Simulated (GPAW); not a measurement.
```
! title: Work function of 1T-PbBrI monolayer at several levels
! method: GPAW, PAW setups; slab in vacuum (and 2 further levels or steps)
! program: GPAW 26.7.0
! settings of one run: mode pw, cutoff 400 eV, PBE, k mesh (9, 9), fermi-dirac smearing, smearing width 0.05 eV, nbands 200, dipole on, probe 4.8 Å, vac 7 Å
! cost: 10 runs, 24 min in all on 1 thread of Arm Neoverse V1, shared host (the runs of this entry)
! notes: The levels nearest the Fermi level on the mesh lie 2.69 eV apart, so the slab is gapped there: the smearing puts the Fermi level inside the gap, and from either face the ionisation energy is the work function plus 1.7 eV. Both are Kohn-Sham levels on the mesh, and semilocal gaps are too small, so the affinity tends to come out too large and the ionisation energy too small. Work functions of a gapped slab move with the place of the Fermi level in the gap; over the runs without a planted fault the highest filled level on the mesh lies 6.60 (lcao) to 7.18 eV (vdW-DF2) under the upper vacuum level. The relaxation of atoms and cell ran in a fully periodic cell without the dipole layer, so the atoms of this polar layer felt a small spurious field. The layer’s cell and atoms come from the relaxation; spin-orbit coupling and temperature are left out.
! work function, upper and lower face (Fermi level placed in the gap by the smearing): 5.162 and 4.937 eV
! ionisation energy from the upper face (highest filled level on the mesh): 6.87 eV
! electron affinity from the upper face (lowest empty Kohn-Sham level on the mesh): 4.18 eV
! dipole along the normal: -0.0223 e Å
CELL_PARAMETERS angstrom
4.57112 0.00000 0.00000
-2.28556 3.95871 0.00000
0.00000 0.00000 17.51960
ATOMIC_POSITIONS crystal
I 0.66667 0.33333 0.39955
Pb 0.00000 0.00000 0.50928
Br 0.33333 0.66667 0.60045
```

[Logs are printed without paths, hosts, clocks, repeated set-up lines and the standing remarks that a program may print on its own settings, such as how far it seeks lower states.]

[Hosts, paths, dates, database ids (printed as entryN), source tags and the programs' standing remarks are cut or masked in the printed files.]
